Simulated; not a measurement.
**zigzag MoTe2 nanoribbon (N = 5, bare edges): bands by functional**

Wanted: the relaxed geometry and the bands of the zigzag MoTe2 nanoribbon (N = 5, bare edges).

Main program and level: unnamed code; DFT PBE, plane waves, PAW; relaxation of a wire's period, in the first sound run; inputs show where later runs differ.

Most raw output is cut from this account.

## (1) The starting structure

The cell holds 15 atoms: 5 Mo and 10 Te. Its edges and angles: a = 20.322 Å, b = 10.620 Å, c = 3.550 Å, α = 90.0°, β = 90.0°, γ = 90.0°. Vacuum lies along a and b. The structure's axis is c.

## (2) Relaxing the period

Band widths follow the bond lengths, so the wire is relaxed first. The atoms and the third cell vector are free; the box across stays fixed as vacuum. Moments are seeded so that a magnetic state can form if it lies lower. A Fermi-Dirac smearing is set since the result may be a metal. The pressure printed is a third of the stress's trace over the whole box, vacuum included; only the stress along the axis is relaxed.

Input file input.yaml:

```yaml
crystal:
  lattice:
    - [20.322, 0.0, 0.0]
    - [0.0, 10.62, 0.0]
    - [0.0, 0.0, 3.55]
  atoms:
    - { symbol: Mo, position: [0.172227143, 0.5, 0.0], spin: 0.6 }
    - { symbol: Te, position: [0.373938929, 0.670433145, 0.0] }
    - { symbol: Te, position: [0.373938929, 0.329566855, 0.0] }
    - { symbol: Mo, position: [0.474794822, 0.5, 0.0] }
    - { symbol: Te, position: [0.676506608, 0.670433145, 0.0] }
    - { symbol: Te, position: [0.676506608, 0.329566855, 0.0] }
    - { symbol: Mo, position: [0.7773625, 0.5, 0.0], spin: 0.6 }
    - { symbol: Te, position: [0.222655089, 0.670433145, 0.5] }
    - { symbol: Te, position: [0.222655089, 0.329566855, 0.5] }
    - { symbol: Mo, position: [0.323510982, 0.5, 0.5] }
    - { symbol: Te, position: [0.525222768, 0.670433145, 0.5] }
    - { symbol: Te, position: [0.525222768, 0.329566855, 0.5] }
    - { symbol: Mo, position: [0.626078661, 0.5, 0.5] }
    - { symbol: Te, position: [0.827790447, 0.670433145, 0.5] }
    - { symbol: Te, position: [0.827790447, 0.329566855, 0.5] }
magnetization:
  spin_polarized: true
kpoints:
  mp_grid: { grid: [1, 1, 23] }
scf:
  occupations: { method: fermi_dirac, width: 0.05 }
hamiltonian:
  xc: pbe
relax:
  cell: { fix: [a, b, alpha, beta, gamma] }
  max_steps: 60
```

On the command line:

```bash
dft run input.yaml --threads 4 --pin off --max-ram 16384MiB --backend cpu --events-out ev --progress --plain --runs-dir out
```

Run time: 21 min. Hardware: 4 threads of Arm Neoverse V2, shared host; peak memory 3.2 GiB.

Relaxation path:

```csv
step,energy less that of the first step (eV),largest force component (eV/Å),pressure (GPa),volume (Å³)
1,0.0000,1.3545,-0.37,766.16
2,-0.3161,0.7228,0.12,760.65
3,-0.5916,0.3464,0.14,758.20
4,-0.6522,0.1248,0.07,760.07
5,-0.6578,0.0668,0.01,760.76
6,-0.6596,0.0408,0.01,760.44
7,-0.6601,0.0204,0.03,760.25
8,-0.6602,0.0113,0.03,760.38
9,-0.6603,0.0028,0.03,760.31
10*,-0.6598,0.0028,0.03,760.31
```

Relaxation steps marked * repeat the geometry before them on a plane-wave basis chosen anew for their cell, so energy and pressure can jump there.

Forces are held to the 4 operations that the run works with; a distortion that breaks them can't arise in this run.

```csv
cell as run,before,after,change
c (Å),3.550,3.523,-0.8 %
```

The atoms that moved most (Å, along periodic axes as changes of fractional coordinates times the final cell, across vacuum about the mean position):

```csv
atom,dx,dy,dz,length
Mo1,0.611,0.000,0.000,0.611
Te8,-0.109,0.223,0.000,0.249
Te9,-0.109,-0.223,0.000,0.249
Te14,0.101,-0.142,0.000,0.175
Te15,0.101,0.142,0.000,0.175
Mo10,-0.167,0.000,0.000,0.167
Mo7,-0.084,0.000,0.000,0.084
Te3,-0.059,0.017,0.000,0.062
```

Numbers from this step:

* energy at zero smearing: -94580.3762 eV
* total moment: 0.5021 μB
* absolute moment: 2.565 μB
* cell length along the wire: 3.523 Å

Site moment by atom:

```csv
atom,site moment (μB)
Mo1,0.947
Te2,0.009
Te3,0.009
Mo4,-0.007
Te5,-0.016
Te6,-0.016
Mo7,0.105
Te8,-0.015
Te9,-0.015
Mo10,-0.027
Te11,-0.001
Te12,-0.001
Mo13,-0.030
Te14,-0.189
Te15,-0.189
```

The cell's length comes to 3.523 Å with an absolute moment of 2.56 μB a cell.

## (3) Bands of the perfect wire

This step: DFT PBE, plane waves, PAW; bands of a perfect wire.

At the relaxed period the bands are computed along the axis; those that cross an energy going forward count the channels that a perfect wire would open there.

Input file input.yaml:

```yaml
crystal:
  lattice:
    - [20.322, 0.0, 0.0]
    - [0.0, 10.62, 0.0]
    - [0.0, 0.0, 3.5229052885]
  atoms:
    - { symbol: Mo, position: [0.202312518, 0.5, 0.0], spin: 0.95 }
    - { symbol: Te, position: [0.37101458, 0.668856109, 0.0] }
    - { symbol: Te, position: [0.37101458, 0.331143891, 0.0] }
    - { symbol: Mo, position: [0.472803105, 0.5, 0.0] }
    - { symbol: Te, position: [0.674547634, 0.673085422, 0.0] }
    - { symbol: Te, position: [0.674547634, 0.326914578, 0.0] }
    - { symbol: Mo, position: [0.773214292, 0.5, 0.0], spin: 0.11 }
    - { symbol: Te, position: [0.21726729, 0.691455696, 0.5] }
    - { symbol: Te, position: [0.21726729, 0.308544304, 0.5] }
    - { symbol: Mo, position: [0.315274799, 0.5, 0.5] }
    - { symbol: Te, position: [0.523569801, 0.671174677, 0.5] }
    - { symbol: Te, position: [0.523569801, 0.328825323, 0.5] }
    - { symbol: Mo, position: [0.624235497, 0.5, 0.5] }
    - { symbol: Te, position: [0.832781486, 0.657039771, 0.5], spin: -0.19 }
    - { symbol: Te, position: [0.832781486, 0.342960229, 0.5], spin: -0.19 }
magnetization:
  spin_polarized: true
kpoints:
  mp_grid: { grid: [1, 1, 23] }
  band_path: { path: ["Γ", Z], npoints: 50 }
scf:
  occupations: { method: fermi_dirac, width: 0.05 }
hamiltonian:
  xc: pbe
output:
  dos: { e_range: [-5, 4] }
  write_potential: true
  write_density: true
  volumetric_format: npy
  elf: true
```

Wall time 8.3 min (4 threads); peak memory 6 GiB.

Numbers from this step:

```
energy at zero smearing : -94580.3763 eV
total moment            : 0.5020 μB
band gap                : 0 eV
```

Spin density in the ca plane at fractional y = 0.327, with atoms of Te within 0.2 Å of it.

Values in units of 1e-2 e/Å³, 24 rows by 14 columns, each cell a mean:
```
 0.0  0.0  0.0  0.0  0.0  0.0  0.0  0.0  0.0  0.0  0.0  0.0  0.0  0.0
 0.0 -0.1 -0.1 -0.1 -0.2 -0.3 -0.3 -0.3 -0.3 -0.3 -0.2 -0.1 -0.1  0.0
-0.1 -0.2 -0.3 -0.6 -1.0 -1.4 -1.8 -1.9 -1.7 -1.4 -0.9 -0.5 -0.3 -0.1
 0.0  0.0 -0.1 -0.2 -0.4 -0.6 -0.9 -1.1 -0.8 -0.6 -0.4 -0.2 -0.1  0.0
 0.0  0.0 -0.3 -0.8 -1.7 -2.4 -2.7 -2.9 -2.7 -2.3 -1.5 -0.7 -0.2  0.0
 0.1  0.0 -0.1 -0.4 -1.0 -1.6 -2.2 -2.4 -2.1 -1.5 -0.8 -0.3 -0.1  0.0
-0.7 -0.6 -0.5 -0.3 -0.2 -0.1 -0.1 -0.2 -0.1 -0.1 -0.2 -0.3 -0.5 -0.7
-0.1 -0.2 -0.2 -0.1  0.0  0.0  0.0  0.0  0.0  0.0 -0.1 -0.2 -0.2 -0.2
-0.2 -0.2 -0.2 -0.1 -0.1 -0.1 -0.1 -0.1 -0.1 -0.1 -0.1 -0.1 -0.2 -0.2
-0.2 -0.2 -0.1 -0.1  0.0  0.0  0.0  0.0  0.0  0.0 -0.1 -0.1 -0.1 -0.2
 0.0  0.0  0.0  0.0  0.0  0.0  0.0  0.0  0.0  0.0  0.0  0.0  0.0  0.0
 0.0  0.0  0.0  0.0  0.0  0.0  0.0  0.0  0.0  0.0  0.0  0.0  0.0  0.0
 0.0  0.0  0.0  0.0  0.0  0.0  0.0  0.0  0.0  0.0  0.0  0.0  0.0  0.0
 0.1  0.1  0.1  0.0  0.0  0.0  0.0  0.0  0.0  0.0  0.0  0.0  0.1  0.1
 0.1  0.1  0.1  0.1  0.0  0.0  0.0  0.0  0.0  0.0  0.0  0.1  0.1  0.1
 0.1  0.1  0.1  0.0  0.0  0.0  0.0  0.0  0.0  0.0  0.0  0.0  0.1  0.1
 0.1  0.1  0.1  0.1  0.2  0.2  0.3  0.3  0.3  0.2  0.2  0.1  0.1  0.1
 0.0  0.0 -0.1 -0.2 -0.1  0.2  0.4  0.6  0.4  0.1 -0.1 -0.2 -0.1  0.0
-0.1 -0.2 -0.4 -0.7 -0.6 -0.3  0.0  0.0 -0.1 -0.4 -0.7 -0.7 -0.4 -0.2
 0.4  0.3  0.2 -0.1 -0.2 -0.2 -0.1 -0.1 -0.2 -0.2 -0.2  0.0  0.2  0.3
 0.6  0.5  0.4  0.3  0.2  0.1  0.0  0.0  0.1  0.1  0.2  0.3  0.4  0.5
 0.2  0.1  0.1  0.1  0.1  0.1  0.0  0.0  0.1  0.1  0.1  0.1  0.1  0.1
 0.0  0.0  0.0  0.0  0.0  0.0  0.0  0.0  0.0  0.0  0.0  0.0  0.0  0.0
 0.0  0.0  0.0  0.0  0.0  0.0  0.0  0.0  0.0  0.0  0.0  0.0  0.0  0.0
```
Columns run along c (3.5 Å), rows up along a (20.3 Å). Atoms in or near the plane, at fractional coordinates: Te at (0.00, 0.37), Te at (0.00, 0.67), Te at (0.50, 0.22), Te at (0.50, 0.52), Te at (0.50, 0.83).

Valence density in the ca plane at fractional y = 0.327, with atoms of Te within 0.2 Å of it. It is the smooth field of the valence electrons, not physical close to the nuclei.

Values in e/Å³, 24 rows by 14 columns, each cell a mean:
```
 0  0  0  0  0  0  0  0  0  0  0  0  0  0
 0  0  0  0  0  0  0  0  0  0  0  0  0  0
 0  0  0  0  0  0  0  0  0  0  0  0  0  0
 0  0  0  0  1  4  7  9  7  3  1  0  0  0
 0  0  0  0  1  3  5  6  4  2  1  0  0  0
 0  0  0  0  0  0  0  0  0  0  0  0  0  0
 1  1  0  0  0  0  0  0  0  0  0  0  1  1
12  9  4  1  0  0  0  0  0  0  1  2  5 10
 4  3  1  1  0  0  0  0  0  0  0  1  2  3
 0  0  0  0  0  0  0  0  0  0  0  0  0  0
 0  0  0  0  1  2  3  4  3  1  1  0  0  0
 0  0  0  1  2  5 10 13  9  4  1  0  0  0
 0  0  0  0  0  1  1  1  1  0  0  0  0  0
 0  0  0  0  0  0  0  0  0  0  0  0  0  0
 9  6  3  1  0  0  0  0  0  0  0  1  4  7
 8  6  3  1  0  0  0  0  0  0  0  1  3  7
 0  0  0  0  0  0  0  0  0  0  0  0  0  0
 0  0  0  0  0  1  1  1  1  1  0  0  0  0
 0  0  0  1  1  4  9 11  8  4  1  0  0  0
 0  0  0  0  1  1  3  3  2  1  1  0  0  0
 0  0  0  0  0  0  0  0  0  0  0  0  0  0
 0  0  0  0  0  0  0  0  0  0  0  0  0  0
 0  0  0  0  0  0  0  0  0  0  0  0  0  0
 0  0  0  0  0  0  0  0  0  0  0  0  0  0
```
Columns run along c (3.5 Å), rows up along a (20.3 Å). Atoms in or near the plane, at fractional coordinates: Te at (0.00, 0.37), Te at (0.00, 0.67), Te at (0.50, 0.22), Te at (0.50, 0.52), Te at (0.50, 0.83).

ELF of down spins in the ca plane at fractional y = 0.327, with atoms of Te within 0.2 Å of it. It is the smooth field of the valence electrons, not physical close to the nuclei.

Values, 24 rows by 14 columns, each cell a mean:
```
0.00 0.00 0.01 0.03 0.07 0.11 0.13 0.14 0.13 0.10 0.06 0.02 0.01 0.00
0.01 0.03 0.10 0.27 0.44 0.55 0.60 0.62 0.59 0.53 0.40 0.22 0.09 0.03
0.07 0.16 0.38 0.62 0.71 0.72 0.71 0.71 0.71 0.72 0.69 0.57 0.33 0.13
0.17 0.31 0.50 0.53 0.46 0.30 0.17 0.13 0.19 0.34 0.49 0.54 0.48 0.27
0.22 0.33 0.49 0.53 0.47 0.36 0.25 0.22 0.27 0.38 0.50 0.53 0.46 0.30
0.28 0.28 0.30 0.34 0.40 0.43 0.46 0.47 0.46 0.43 0.38 0.33 0.29 0.28
0.50 0.51 0.50 0.46 0.36 0.23 0.12 0.09 0.14 0.25 0.39 0.48 0.51 0.50
0.04 0.08 0.23 0.43 0.51 0.48 0.30 0.21 0.34 0.50 0.49 0.40 0.20 0.06
0.29 0.34 0.43 0.51 0.54 0.46 0.31 0.24 0.33 0.48 0.54 0.50 0.41 0.32
0.30 0.30 0.30 0.31 0.33 0.37 0.39 0.40 0.39 0.36 0.33 0.30 0.30 0.30
0.11 0.20 0.37 0.47 0.48 0.41 0.34 0.31 0.35 0.43 0.49 0.46 0.34 0.17
0.25 0.38 0.53 0.51 0.40 0.19 0.06 0.03 0.07 0.23 0.44 0.52 0.51 0.34
0.23 0.28 0.38 0.46 0.49 0.48 0.46 0.45 0.46 0.48 0.49 0.45 0.36 0.26
0.49 0.48 0.45 0.38 0.29 0.20 0.15 0.14 0.16 0.22 0.32 0.40 0.46 0.49
0.14 0.19 0.32 0.46 0.50 0.43 0.24 0.15 0.28 0.46 0.50 0.44 0.29 0.17
0.16 0.21 0.33 0.48 0.55 0.50 0.32 0.23 0.36 0.53 0.54 0.45 0.30 0.19
0.38 0.38 0.38 0.37 0.33 0.29 0.26 0.26 0.27 0.30 0.35 0.38 0.38 0.38
0.12 0.18 0.30 0.42 0.47 0.48 0.47 0.46 0.47 0.48 0.46 0.40 0.27 0.16
0.31 0.43 0.55 0.51 0.40 0.21 0.08 0.05 0.09 0.25 0.44 0.53 0.54 0.40
0.31 0.42 0.58 0.62 0.55 0.46 0.37 0.34 0.39 0.48 0.57 0.62 0.55 0.39
0.11 0.17 0.30 0.47 0.58 0.62 0.64 0.64 0.64 0.62 0.56 0.43 0.27 0.15
0.02 0.03 0.06 0.11 0.18 0.22 0.25 0.26 0.25 0.22 0.16 0.10 0.05 0.03
0.00 0.00 0.00 0.01 0.01 0.02 0.02 0.02 0.02 0.02 0.01 0.01 0.00 0.00
0.00 0.00 0.00 0.00 0.00 0.00 0.00 0.00 0.00 0.00 0.00 0.00 0.00 0.00
```
Columns run along c (3.5 Å), rows up along a (20.3 Å). Atoms in or near the plane, at fractional coordinates: Te at (0.00, 0.37), Te at (0.00, 0.67), Te at (0.50, 0.22), Te at (0.50, 0.52), Te at (0.50, 0.83).

Between Γ and Z the bands cross the Fermi level 6 times, so a perfect wire would conduct at least 3 G₀, with an absolute moment of 2.56 μB a cell.

## (4) Another level of theory, k-mesh 1×1×18

This step: DFT LDA, plane waves, PAW; bands of a perfect wire at the PBE geometry.

The atoms stay at the PBE geometry and the functional changes. At fixed atoms LDA and the gradient-corrected functionals usually give like bands; this run checks that. Against the first PBE run of this kind, the mesh along the wire has 18 points against 23.

Changes to input.yaml since step 3:

```diff
@@ -24,3 +24,3 @@
 kpoints:
-  mp_grid: { grid: [1, 1, 23] }
+  mp_grid: { grid: [1, 1, 18] }
   band_path: { path: ["Γ", Z], npoints: 50 }
@@ -29,8 +29,2 @@
 hamiltonian:
-  xc: pbe
-output:
-  dos: { e_range: [-5, 4] }
-  write_potential: true
-  write_density: true
-  volumetric_format: npy
-  elf: true
+  xc: lda
```

It took 13 min on 4 threads; peak memory 5.9 GiB.

Numbers from this step:

```
energy at zero smearing : -92485.4174 eV
```

Bands cross the Fermi level, as under PBE at the relaxed period, with no moment.

## (5) Another level of theory, k-mesh 1×1×18 (run 2)

This step: DFT PBEsol, plane waves, PAW; bands of a perfect wire at the PBE geometry.

Changes to input.yaml since step 4:

```diff
@@ -29,2 +29,2 @@
 hamiltonian:
-  xc: lda
+  xc: pbesol
```

The job ended after 8.2 min (4 threads; peak memory 5.9 GiB; 33 min of CPU time).

Bands cross the Fermi level, as under PBE at the relaxed period, with an absolute moment of 2.36 μB a cell.

Between step 3 and this run (PBEsol PBE and k-mesh 1×1×18) the value for the absolute moment moves from 2.56 μB to 2.36 μB (-8 %).

## (6) Levels at the same atoms, cutoff 500 eV, k-mesh 1×1×18

This step: DFT r2SCAN, plane waves, PAW; bands of a perfect wire at the PBE geometry.

The atoms stay at the PBE geometry and the functional changes. r2SCAN also reads the kinetic-energy density; it often gives larger moments and wider gaps than PBE, at a higher cost. Against the first PBE run of this kind, the cutoff is 500 eV against 420 and the mesh along the wire has 18 points against 23.

Changes to input.yaml since step 5:

```diff
@@ -29,2 +29,2 @@
 hamiltonian:
-  xc: pbesol
+  xc: r2scan
```

The job ended after 12 min (4 threads; peak memory 8.4 GiB).

Bands cross the Fermi level, as under PBE at the relaxed period, with an absolute moment of 3.81 μB a cell.

Between step 5 and this run (r2SCAN PBE and cutoff 500 eV) the value for the absolute moment moves from 2.36 μB to 3.81 μB (+61 %).

## (7) Levels at the same atoms, k-mesh 1×1×18

This step: DFT PBE, plane waves, PAW; bands of a perfect wire at the PBE geometry.

The same atoms without spin show what the magnetic order does to the bands. Against the first PBE run of this kind, the mesh along the wire has 18 points against 23.

Input file input.yaml:

```yaml
crystal:
  lattice:
    - [20.322, 0.0, 0.0]
    - [0.0, 10.62, 0.0]
    - [0.0, 0.0, 3.5229052885]
  atoms:
    - { symbol: Mo, position: [0.202312518, 0.5, 0.0] }
    - { symbol: Te, position: [0.37101458, 0.668856109, 0.0] }
    - { symbol: Te, position: [0.37101458, 0.331143891, 0.0] }
    - { symbol: Mo, position: [0.472803105, 0.5, 0.0] }
    - { symbol: Te, position: [0.674547634, 0.673085422, 0.0] }
    - { symbol: Te, position: [0.674547634, 0.326914578, 0.0] }
    - { symbol: Mo, position: [0.773214292, 0.5, 0.0] }
    - { symbol: Te, position: [0.21726729, 0.691455696, 0.5] }
    - { symbol: Te, position: [0.21726729, 0.308544304, 0.5] }
    - { symbol: Mo, position: [0.315274799, 0.5, 0.5] }
    - { symbol: Te, position: [0.523569801, 0.671174677, 0.5] }
    - { symbol: Te, position: [0.523569801, 0.328825323, 0.5] }
    - { symbol: Mo, position: [0.624235497, 0.5, 0.5] }
    - { symbol: Te, position: [0.832781486, 0.657039771, 0.5] }
    - { symbol: Te, position: [0.832781486, 0.342960229, 0.5] }
kpoints:
  mp_grid: { grid: [1, 1, 18] }
  band_path: { path: ["Γ", Z], npoints: 50 }
scf:
  occupations: { method: fermi_dirac, width: 0.05 }
hamiltonian:
  xc: pbe
```

Run time: 2.5 min. Hardware: 4 threads; peak memory 4.2 GiB; 10 min of CPU time.

The electronic bands at the labelled points (eV, zero at the Fermi level; # counts the bands kept):

```csv
point,#32,#33,#34,#35,#36,#37,#38,#39
Γ,-0.70,-0.65,-0.46,-0.07,-0.03,0.48,0.75,0.86
halfway,-0.95,-0.65,-0.38,-0.14,0.19,0.24,0.58,0.63
Z,-0.82,-0.64,-0.46,-0.09,0.15,0.30,0.67,0.92
```

Bands cross the Fermi level, as under PBE at the relaxed period.

(Continued in part 2 of 2.)

[Logs are printed without paths, hosts, clocks, repeated set-up lines and the standing remarks that a program may print on its own settings, such as how far it seeks lower states.]

[Hosts, paths, dates, database ids (printed as entryN), source tags and the programs' standing remarks are cut or masked in the printed files.]
